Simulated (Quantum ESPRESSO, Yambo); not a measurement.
# A GW run on CF (chair-type functionalised monolayer) in Yambo, with inputs changed, part 2 of 2

Aim: change inputs of a GW run on CF (chair-type functionalised monolayer) and see what moves.

Yambo 5.3.0; PBE and many-body steps on it, plane waves. Known limits of the many-body steps: not at the basis limit.

So far. Step 3 (Field direction): Against G0W0 in Yambo (9×9×1 mesh, 65 bands, screening to 129.3 eV, Godby-Needs plasmon pole), the gap moves by +0.000 eV. Step 4 (Damping of G): Against G0W0 in Yambo (9×9×1 mesh, 65 bands, screening to 129.3 eV, Godby-Needs plasmon pole), the gap moves by +0.002 eV.

**6. One G vector of screening**

Level of this step: G0W0 on PBE, plane waves, norm-conserving pseudopotentials (Yambo).

Contents of gw9.in:

```
HF_and_locXC
gw0
dyson
ppa
em1d
rim_cut
rim_w
RandQpts= 3000000
RandGvec= 100 RL
CUTGeo= "slab z"
RandGvecW= 5 RL
EXXRLvcs= 74 Ry
VXCRLvcs= 296 Ry
Chimod= "HARTREE"
% BndsRnXp
 1 | 65 |
%
NGsBlkXp= 1 RL
% LongDrXp
 1 | 1 | 0 |
%
% GbndRnge
 1 | 65 |
%
DysSolver= "n"
ExtendOut
PPAPntXp= 27.21138 eV
% QPkrange
 1 | 1 | 10 | 13 |
%
```

On the command line:

```
OMP_NUM_THREADS=1 mpirun -n 4 yambo -F gw9.in -J gw9,gw8_W -C gw9 > gw9.log
```

What it wrote:

```text
 Yambo, version 5.3.0

 [02] CORE Variables Setup
 =========================

  [... cell, symmetries and grids as in the set-up ...]

  [02.05] Energies & Occupations
  ==============================

  [X] === General ===
  [X] Electronic Temperature                        :  0.000000  0.000000 [eV K]
  [X] Bosonic    Temperature                        :  0.000000  0.000000 [eV K]
  [X] Finite Temperature mode                       : no
  [X] El. density                                   :  0.24931E+24 [cm-3]
  [X] Fermi Level                                   : -2.898976 [eV]

  [X] === Gaps and Widths ===
  [X] Conduction Band Min                           :  3.199348 [eV]
  [X] Valence Band Max                              :  0.000000 [eV]
  [X] Filled Bands                                  :  11
  [X] Empty Bands                                   :   12  128
  [X] Direct Gap                                    :  3.199348 [eV]
  [X] Direct Gap localized at k                     :  1
  [X] Indirect Gap                                  :  3.199348 [eV]
  [X] Indirect Gap between kpts                     :  1  1
  [X] Last valence band width                       :  2.952157 [eV]
  [X] 1st conduction band width                     :  5.716016 [eV]

 [03] Transferred momenta grid and indexing
 ==========================================

 IBZ Q-points                                      :  12
 BZ  Q-points                                      :   81

 K/Q-points units:
 rlu = crystal or reduced units; cc = cartesian coordinates; iku = interal k-units

 Q [ 1]         [rlu]:  0.000000  0.000000  0.000000
 Q [ 2]         [rlu]: -0.45175E-17  0.11111       0.0000
 Q [ 3]         [rlu]: -0.90350E-17  0.22222       0.0000
[...]
Q [ 8]         [rlu]:  0.111111  0.333333  0.000000
 Q [ 9]         [rlu]:  0.111111  0.444444  0.000000
 Q [10]         [rlu]:  0.222222  0.222222  0.000000
 Q [11]         [rlu]:  0.222222  0.333333  0.000000
 Q [12]         [rlu]:  0.333333  0.333333  0.000000

 [04] Coloumb potential Random Integration (RIM)
 ===============================================

 Summary of Coulomb integrals for non-metallic bands |Q|[au] RIM/Bare

 Q [1] 0.100000E-4 0.959548 * Q [2] 0.163674 0.994312
 Q [6] 0.283492 1.023673 * Q [3] 0.327348 1.022967
 Q [7] 0.433041 1.017542 * Q [4] 0.491022 1.014511
 Q [10] 0.566983 1.011364 * Q [8] 0.590135 1.010547
 Q [5] 0.654696 1.008651 * Q [11] 0.713438 1.007339
 Q [9] 0.750048 1.006637 * Q [12] 0.850475 1.005177
 Non-periodic chartesian directions : none
 Optical renormalization            :  28.34589 [au]
 Polarizability dimension           : length

 [05] Coloumb potential CutOff slab z
 ====================================

 [WARNING] [Xp] User bands 1-65 break level degeneracy

 [06] Dipoles
 ============

  [06.01] Setup: observables and procedures
  =========================================

 [07] Dynamic Dielectric Matrix (PPA)
 ====================================

 [08] Local Exchange-Correlation + Non-Local Fock
 ================================================

 [VXC] Plane waves :   51425
 [EXS] Plane waves :   6461

[ERROR] STOP signal received while in[09.01] RIM-W interpolation
[ERROR] G_max 37 for RIM-W is higher than G_max 1 of vX
```

The run stopped with an error.

The program's words: [ERROR] STOP signal received while in[09.01] RIM-W interpolation [ERROR] G_max 37 for RIM-W is higher than G_max 1 of vX

The fault put into this input: one G vector of screening.

**7. One G vector of screening**

gw10.in, as its differences from gw9.in of step 6:

```diff
@@ -10,3 +10,3 @@
 CUTGeo= "slab z"
-RandGvecW= 5 RL
+RandGvecW= 3 RL
 EXXRLvcs= 74 Ry
```

On the command line:

```
OMP_NUM_THREADS=1 mpirun -n 4 yambo -F gw10.in -J gw10,gw8_W -C gw10 > gw10.log
```

What it wrote:

```text
 Yambo, version 5.3.0

 [02] CORE Variables Setup
 =========================

  [... cell, symmetries and grids as in the set-up ...]

  [02.05] Energies & Occupations
  ==============================

  [X] === General ===
  [X] Electronic Temperature                        :  0.000000  0.000000 [eV K]
  [X] Bosonic    Temperature                        :  0.000000  0.000000 [eV K]
  [X] Finite Temperature mode                       : no
  [X] El. density                                   :  0.24931E+24 [cm-3]
  [X] Fermi Level                                   : -2.898976 [eV]

  [X] === Gaps and Widths ===
  [X] Conduction Band Min                           :  3.199348 [eV]
  [X] Valence Band Max                              :  0.000000 [eV]
  [X] Filled Bands                                  :  11
  [X] Empty Bands                                   :   12  128
  [X] Direct Gap                                    :  3.199348 [eV]
  [X] Direct Gap localized at k                     :  1
  [X] Indirect Gap                                  :  3.199348 [eV]
  [X] Indirect Gap between kpts                     :  1  1
  [X] Last valence band width                       :  2.952157 [eV]
  [X] 1st conduction band width                     :  5.716016 [eV]

 [03] Transferred momenta grid and indexing
 ==========================================

 IBZ Q-points                                      :  12
 BZ  Q-points                                      :   81

 K/Q-points units:
 rlu = crystal or reduced units; cc = cartesian coordinates; iku = interal k-units

 Q [ 1]         [rlu]:  0.000000  0.000000  0.000000
 Q [ 2]         [rlu]: -0.45175E-17  0.11111       0.0000
 Q [ 3]         [rlu]: -0.90350E-17  0.22222       0.0000
[...]
Q [ 8]         [rlu]:  0.111111  0.333333  0.000000
 Q [ 9]         [rlu]:  0.111111  0.444444  0.000000
 Q [10]         [rlu]:  0.222222  0.222222  0.000000
 Q [11]         [rlu]:  0.222222  0.333333  0.000000
 Q [12]         [rlu]:  0.333333  0.333333  0.000000

 [04] Coloumb potential Random Integration (RIM)
 ===============================================

 Summary of Coulomb integrals for non-metallic bands |Q|[au] RIM/Bare

 Q [1] 0.100000E-4 0.959548 * Q [2] 0.163674 0.994312
 Q [6] 0.283492 1.023673 * Q [3] 0.327348 1.022967
 Q [7] 0.433041 1.017542 * Q [4] 0.491022 1.014511
 Q [10] 0.566983 1.011364 * Q [8] 0.590135 1.010547
 Q [5] 0.654696 1.008651 * Q [11] 0.713438 1.007339
 Q [9] 0.750048 1.006637 * Q [12] 0.850475 1.005177
 Non-periodic chartesian directions : none
 Optical renormalization            :  28.34589 [au]
 Polarizability dimension           : length

 [05] Coloumb potential CutOff slab z
 ====================================

 [WARNING] [Xp] User bands 1-65 break level degeneracy

 [06] Dipoles
 ============

  [06.01] Setup: observables and procedures
  =========================================

 [07] Dynamic Dielectric Matrix (PPA)
 ====================================

 [08] Local Exchange-Correlation + Non-Local Fock
 ================================================

 [VXC] Plane waves :   51425
 [EXS] Plane waves :   6461

[ERROR] STOP signal received while in[09.01] RIM-W interpolation
[ERROR] G_max 25 for RIM-W is higher than G_max 1 of vX
```

The run stopped with an error.

The program's words: [ERROR] STOP signal received while in[09.01] RIM-W interpolation [ERROR] G_max 25 for RIM-W is higher than G_max 1 of vX

The fault put into this input: one G vector of screening.

**8. One G vector of screening**

gw11.in, as its differences from gw10.in of step 7:

```diff
@@ -10,3 +10,3 @@
 CUTGeo= "slab z"
-RandGvecW= 3 RL
+RandGvecW= 1 RL
 EXXRLvcs= 74 Ry
```

On the command line:

```
OMP_NUM_THREADS=1 mpirun -n 4 yambo -F gw11.in -J gw11,gw8_W -C gw11 > gw11.log
```

What it wrote:

```text
 Yambo, version 5.3.0

 [02] CORE Variables Setup
 =========================

  [... cell, symmetries and grids as in the set-up ...]

  [02.05] Energies & Occupations
  ==============================

  [X] === General ===
  [X] Electronic Temperature                        :  0.000000  0.000000 [eV K]
  [X] Bosonic    Temperature                        :  0.000000  0.000000 [eV K]
  [X] Finite Temperature mode                       : no
  [X] El. density                                   :  0.24931E+24 [cm-3]
  [X] Fermi Level                                   : -2.898976 [eV]

  [X] === Gaps and Widths ===
  [X] Conduction Band Min                           :  3.199348 [eV]
  [X] Valence Band Max                              :  0.000000 [eV]
  [X] Filled Bands                                  :  11
  [X] Empty Bands                                   :   12  128
  [X] Direct Gap                                    :  3.199348 [eV]
  [X] Direct Gap localized at k                     :  1
  [X] Indirect Gap                                  :  3.199348 [eV]
  [X] Indirect Gap between kpts                     :  1  1
  [X] Last valence band width                       :  2.952157 [eV]
  [X] 1st conduction band width                     :  5.716016 [eV]

 [03] Transferred momenta grid and indexing
 ==========================================

 IBZ Q-points                                      :  12
 BZ  Q-points                                      :   81

 K/Q-points units:
 rlu = crystal or reduced units; cc = cartesian coordinates; iku = interal k-units

 Q [ 1]         [rlu]:  0.000000  0.000000  0.000000
 Q [ 2]         [rlu]: -0.45175E-17  0.11111       0.0000
 Q [ 3]         [rlu]: -0.90350E-17  0.22222       0.0000
[...]
Q [ 8]         [rlu]:  0.111111  0.333333  0.000000
 Q [ 9]         [rlu]:  0.111111  0.444444  0.000000
 Q [10]         [rlu]:  0.222222  0.222222  0.000000
 Q [11]         [rlu]:  0.222222  0.333333  0.000000
 Q [12]         [rlu]:  0.333333  0.333333  0.000000

 [04] Coloumb potential Random Integration (RIM)
 ===============================================

 Summary of Coulomb integrals for non-metallic bands |Q|[au] RIM/Bare

 Q [1] 0.100000E-4 0.959548 * Q [2] 0.163674 0.994312
 Q [6] 0.283492 1.023673 * Q [3] 0.327348 1.022967
 Q [7] 0.433041 1.017542 * Q [4] 0.491022 1.014511
 Q [10] 0.566983 1.011364 * Q [8] 0.590135 1.010547
 Q [5] 0.654696 1.008651 * Q [11] 0.713438 1.007339
 Q [9] 0.750048 1.006637 * Q [12] 0.850475 1.005177
 Non-periodic chartesian directions : none
 Optical renormalization            :  28.34589 [au]
 Polarizability dimension           : length

 [05] Coloumb potential CutOff slab z
 ====================================

 [WARNING] [Xp] User bands 1-65 break level degeneracy

 [06] Dipoles
 ============

  [06.01] Setup: observables and procedures
  =========================================

 [07] Dynamic Dielectric Matrix (PPA)
 ====================================

 [08] Local Exchange-Correlation + Non-Local Fock
 ================================================

 [VXC] Plane waves :   51425
 [EXS] Plane waves :   6461

[ERROR] STOP signal received while in[09.01] RIM-W interpolation
[ERROR] G_max 16 for RIM-W is higher than G_max 1 of vX
```

The run stopped with an error.

The program's words: [ERROR] STOP signal received while in[09.01] RIM-W interpolation [ERROR] G_max 16 for RIM-W is higher than G_max 1 of vX

The fault put into this input: one G vector of screening.

**9. Side by side**

```tsv
run	mesh	bands	screening cutoff (eV)	DFT gap (eV)	gap on the mesh (eV)	direct (eV)
base	9×9×1	65	129.3	3.199	6.942	6.942
field direction	9×9×1	65	129.3	3.199	6.942	6.942
damping of G	9×9×1	65	129.3	3.199	6.943	6.943
```

**10. Results**

| Property | Result |
| --- | --- |
| base | 6.942 eV |
| field direction | 6.942 eV |
| damping of G | 6.943 eV |
| known limits | not at the basis limit |

In words: Field direction: no change against base (keys changed: LongDrXp). Damping of G: +0.002 eV against base (keys changed: GDamping). Bands and cutoff are finite, so the gap is not at the basis limit. The miss can reach some tenths of an eV and take either sign; the mesh is an error of its own. In the G0W0 runs levels were corrected at 1 k point alone, so a gap called «on the mesh» is the least over those, and an edge elsewhere would be missed.

[Paths, hosts, dates, memory and timing lines, banners, echoed tables and standing remarks are left out of the program output.]

[Logs are printed without paths, hosts, clocks, repeated set-up lines and the standing remarks that a program may print on its own settings, such as how far it seeks lower states.]

[Runs of the session that timed out or met a known fault of the program may be left out.]

[Hosts, paths, dates, database ids (printed as entryN), source tags and the programs' standing remarks are cut or masked in the printed files.]

[This study's Quantum ESPRESSO runs used version 7.5.]
